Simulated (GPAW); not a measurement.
# Mo L₃ ELNES/XANES of Mo on a W site in WS2 monolayer from DFT, part 2 of 2

Aim: near-edge spectra at the defect, next to it and farther off in Mo on a W site in WS2 monolayer.

GPAW 26.7.0; X-ray absorption from dipole matrix elements to empty bands, plane-wave PAW PBE.

So far. Step 7 (Spectrum with XCH, S atom 12): Main maxima below 20 eV (height): 0.2 eV (3.36), 2.5 eV (1.07), 5.2 eV (0.85) and 10.4 eV (1.34). A K edge sees empty p states; the first features are S p mixed into the empty d states of the Mo and W neighbours, and the broad ones above probably into the cations' higher empty bands. Step 7 (Spectrum with XCH, S atom 12): The total-energy difference is 2484.23 eV.

### 8. Spectrum with XCH, S atom 18

The absorber has 3 W at 2.42 Å (pyramidal; 5.1 Å from the defect atom).

xas.py reads:

```python
import numpy as np
from ase import Atoms
from ase.parallel import parprint, paropen
from gpaw import GPAW, PW, FermiDirac, Mixer, MixerDif, setup_paths
from gpaw.test import gen
setup_paths.insert(0, '.')
gen('S', name='fch1s', xcname='PBE', corehole=(1, 0, 1), write_xml=True)
from gpaw.mpi import world
world.barrier()

atoms = Atoms('MoW6S14',
    cell=[[-6.36, -5.50792157, 0],
     [1.59, -8.26188235, 0],
     [0, 0, 12.74]],
    scaled_positions=[[0, 0, 0.5],
     [0.2855063, 0.1429634, 0.5],
     [0.1429634, 0.5715302, 0.5],
     [0.5715302, 0.2855063, 0.5],
     [0.4284403, 0.7141959, 0.5],
     [0.8573638, 0.4284403, 0.5],
     [0.7141959, 0.8573638, 0.5],
     [0.7618595, 0.047631, 0.6232653],
     [0.047631, 0.1905095, 0.6232653],
     [0.904766, 0.6190628, 0.62333],
     [0.3333333, 0.3333333, 0.6233239],
     [0.1905095, 0.7618595, 0.6232653],
     [0.6190628, 0.4761712, 0.62333],
     [0.4761712, 0.904766, 0.62333],
     [0.7618595, 0.047631, 0.3767347],
     [0.047631, 0.1905095, 0.3767347],
     [0.904766, 0.6190628, 0.37667],
     [0.3333333, 0.3333333, 0.3766761],
     [0.1905095, 0.7618595, 0.3767347],
     [0.6190628, 0.4761712, 0.37667],
     [0.4761712, 0.904766, 0.37667]],
    pbc=True)
atoms.calc = calc = GPAW(legacy_gpaw=True, mode=PW(400), xc='PBE', setups={17: 'fch1s'},
    kpts={'size': (2, 2, 1), 'gamma': True}, occupations=FermiDirac(0.04),
    charge=-1, mixer=Mixer(0.05, 8, 50), maxiter=150,
    convergence={'density': 0.0001}, txt='scf.txt')
energy = atoms.get_potential_energy() + calc.get_reference_energy()
ef = calc.get_fermi_level()
out = dict(energy=energy, fermi=ef, forces=atoms.get_forces().tolist())
parprint(f'all-electron energy {energy:.4f} eV, Fermi level {ef:.4f} eV')
ev = np.array([[calc.get_eigenvalues(k, s) for k in range(len(calc.get_ibz_k_points()))] for s in range(calc.get_number_of_spins())])
out['homo'], out['lumo'], out['counts'] = ev[ev < ef].max(), ev[ev > ef].min(), sorted(set((ev < ef).sum((0, 2)).tolist()))
out['filled'] = (ev[:, 0] < ef).sum(1).tolist()

from ase.units import Ha
from gpaw.xas import dipole_matrix_elements
nb = int(calc.get_number_of_electrons() / 2) + 253
top, nb = nb, nb + 8 + nb // 12
nscf = calc.fixed_density(kpts={'size': (2, 2, 1), 'gamma': True}, nbands=nb,
    convergence={'bands': top, 'eigenstates': 1e-5}, maxiter=60, txt='nscf.txt')
cell = atoms.cell.array
ops = [cell.T @ U.T @ np.linalg.inv(cell.T) for U in nscf.wfs.kd.symmetry.op_scc]
filled = [91]  # bands filled in the ground state, by spin
E = np.arange(-6, 28, 0.1)
fwhm = np.interp(E, [4, 25], [0.9, 3.5])
Y, X, zero, highest = 0, 0, 1e9, 1e9
for spin in range(nscf.get_number_of_spins()):
    wfs = nscf.wfs
    A = dipole_matrix_elements(wfs.setups[17])
    eps = np.zeros((wfs.kd.nibzkpts, nb))
    d = np.zeros((3, A.shape[1], wfs.kd.nibzkpts, nb), complex)
    for kpt in wfs.kpt_u:
        if kpt.s == spin and 17 in kpt.P_ani:
            eps[kpt.k] = kpt.eps_n * Ha
            d[:, :, kpt.k] = (kpt.weight * wfs.nspins / 2) ** 0.5 * np.inner(A, kpt.P_ani[17])
    world.sum(eps)
    world.sum(d)
    T = np.einsum('amkn,bmkn->abkn', d, d.conj()).real
    T = sum(np.einsum('ai,ijkn,bj->abkn', R, T, R) for R in ops) / len(ops)
    empty = np.ones_like(eps, bool) & (np.arange(nb) >= filled[spin])
    zero, highest = min(zero, eps[empty].min()), min(highest, eps[:, top - 1].min())
    lines = [(eps, T, empty)] if spin == 0 else lines + [(eps, T, empty)]
for eps, T, empty in lines:
    f = np.einsum('aakn->akn', T).reshape(3, -1)
    x = eps.ravel() - zero
    w = np.interp(x, E, fwhm) / 2.35482
    g = np.exp(-0.5 * ((E[:, None] - x) / w) ** 2) / (w * (2 * np.pi) ** 0.5)
    Y = Y + (f * empty.ravel()) @ g.T
    X = X + (f * ~empty.ravel()) @ g.T
out.update(E=E.round(2).tolist(), xas=Y.tolist(), xes=X.tolist(), zero=zero, valid=highest - zero, nk=len(eps), nb=nb)
for i in range(0, len(E), 10):
    parprint(f'{E[i]:7.2f}', *(f'{v:10.3e}' for v in Y[:, i]))
import json
with paropen('out.json', 'w') as f:
    json.dump(out, f)
```

Command:

```bash
$ OMP_NUM_THREADS=1 mpirun -n 4 gpaw python xas.py
```

Wall time 4.8 min (4 MPI ranks of Arm Neoverse V2, shared host); peak memory 0.92 GiB; 19 min of CPU time.

The S K spectrum, S atom 18, excited-electron core hole (neutral cell) (energy from the bottom of the conduction band, which holds the excited electron; intensity scaled to a mean of 1 over the first 20 eV):

| E (eV) | isotropic | ε ∥ x | ε ∥ z |
| --- | --- | --- | --- |
| -2.00 | 0.00 | 0.00 | 0.00 |
| -1.25 | 0.01 | 0.01 | 0.00 |
| -0.50 | 0.84 | 1.07 | 0.40 |
| 0.25 | 3.38 | 4.22 | 1.70 |
| 1.00 | 1.55 | 1.65 | 1.35 |
| 1.75 | 1.23 | 1.10 | 1.49 |
| 2.50 | 1.19 | 1.14 | 1.29 |
| 3.25 | 0.41 | 0.25 | 0.73 |
| 4.00 | 0.33 | 0.18 | 0.61 |
| 4.75 | 0.83 | 0.34 | 1.80 |
| 5.50 | 0.85 | 0.53 | 1.49 |
| 6.25 | 0.64 | 0.54 | 0.84 |
| 7.00 | 0.96 | 0.94 | 1.00 |
| 7.75 | 1.00 | 1.10 | 0.82 |
| 8.50 | 1.10 | 1.19 | 0.90 |
| 9.25 | 1.19 | 1.32 | 0.94 |
| 10.00 | 1.28 | 1.43 | 0.99 |
| 10.75 | 1.23 | 1.28 | 1.12 |
| 11.50 | 1.03 | 0.97 | 1.15 |
| 12.25 | 0.87 | 0.82 | 0.98 |
| 13.00 | 0.74 | 0.74 | 0.73 |
| 13.75 | 0.64 | 0.66 | 0.60 |
| 14.50 | 0.67 | 0.70 | 0.62 |
| 15.25 | 0.80 | 0.82 | 0.75 |
| 16.00 | 0.89 | 0.87 | 0.95 |
| 16.75 | 0.95 | 0.88 | 1.11 |
| 17.50 | 0.99 | 0.92 | 1.12 |
| 18.25 | 0.98 | 0.96 | 1.00 |
| 19.00 | 0.94 | 0.98 | 0.86 |
| 19.75 | 0.92 | 1.01 | 0.75 |
| 20.50 | 0.95 | 1.06 | 0.71 |

Main maxima below 20 eV (height): 0.2 eV (3.41), 2.5 eV (1.19), 5.1 eV (0.94) and 10.2 eV (1.29). A K edge sees empty p states; the first features are S p mixed into the empty d states of the W neighbours, and the broad ones above probably into the cations' higher empty bands.

The total-energy difference is 2484.40 eV. With the free-atom term of -16.94 eV for this edge, the photon energy is 2467.46 eV.

### 9. Site by site

| atom | surroundings | onset shift (eV) | energy of the highest intensity below 20 eV |
| --- | --- | --- | --- |
| 12 | 2 W at 2.41 Å and 1 Mo at 2.42 Å (pyramidal; 2.4 Å from the defect atom) | +0.00 | 0.2 |
| 18 | 3 W at 2.42 Å (pyramidal; 5.1 Å from the defect atom) | +0.17 | 0.2 |

On one energy scale, from the first site's zero:

| E (eV) | atom 12 | atom 18 |
| --- | --- | --- |
| -2.0 | 0.00 | 0.00 |
| -1.0 | 0.04 | 0.01 |
| 0.0 | 2.94 | 2.31 |
| 1.0 | 1.71 | 1.86 |
| 2.0 | 1.01 | 1.17 |
| 3.0 | 0.77 | 0.93 |
| 4.0 | 0.29 | 0.26 |
| 5.0 | 0.82 | 0.87 |
| 6.0 | 0.63 | 0.71 |
| 7.0 | 0.92 | 0.88 |
| 8.0 | 1.02 | 1.00 |
| 9.0 | 1.13 | 1.15 |
| 10.0 | 1.29 | 1.26 |
| 11.0 | 1.24 | 1.21 |
| 12.0 | 0.95 | 0.95 |
| 13.0 | 0.76 | 0.77 |
| 14.0 | 0.64 | 0.63 |
| 15.0 | 0.74 | 0.72 |
| 16.0 | 0.88 | 0.88 |
| 17.0 | 0.97 | 0.96 |
| 18.0 | 1.01 | 0.99 |
| 19.0 | 0.99 | 0.95 |
| 20.0 | 0.96 | 0.93 |
| 21.0 | 0.99 | 0.96 |

### 10. What came out

| Property | Result |
| --- | --- |
| absorber and edge | Mo L₃, atom 1 of the ground-state input (counted from 1) |
| surroundings | 6 S at 2.42 Å (trigonal prismatic; the defect atom itself) |
| highest intensity below 20 eV | 0.6 eV above the zero, height 6.38 |

The Mo L₃ edge of atom 1, with 6 S at 2.42 Å (trigonal prismatic; the defect atom itself), has its highest intensity of the first 20 eV at 0.6 eV above the zero, 6.4 times the mean level of the first 20 eV (Gaussian full width 1.78 eV up to 4 eV, rising linearly to 3.5 eV at 25 eV). The S K spectra of the 2 sites differ in shape by up to 5 % r.m.s. after the best shift, and their zeros spread over 0.17 eV. At the Mo L₃ edge of atom 1 polarisation matters most near 1.4 eV, where the curves differ by 1.1 on this scale. Only the L₃ part is meant: spin–orbit coupling of the core level isn't computed and the L₂ copy isn't added. The script folds with a Gaussian, whereas the core hole's own line is a Lorentzian, so the onset is too steep and the first peak too high. Some eV above the zero the states pass the vacuum level, and features normal to the sheet may then be states of the box. In so small a cell the defects form an ordered array, and no site is far from one. The mesh is coarse (0.43 Å⁻¹ between points), so small maxima may be mesh ripples.

[Logs are printed without paths, hosts, clocks, repeated set-up lines and the standing remarks that a program may print on its own settings, such as how far it seeks lower states.]

[Hosts, paths, dates, database ids (printed as entryN), source tags and the programs' standing remarks are cut or masked in the printed files.]

[Lists of maxima count a maximum above −3 eV only where it reaches 4 % of the highest in the window and stands out from its surroundings by 2 % of it (1.5 % where it reaches 55 %); shoulders and weaker maxima are passed over, and of the rest the first, up to two pre-edge ones and the few strongest are named.]
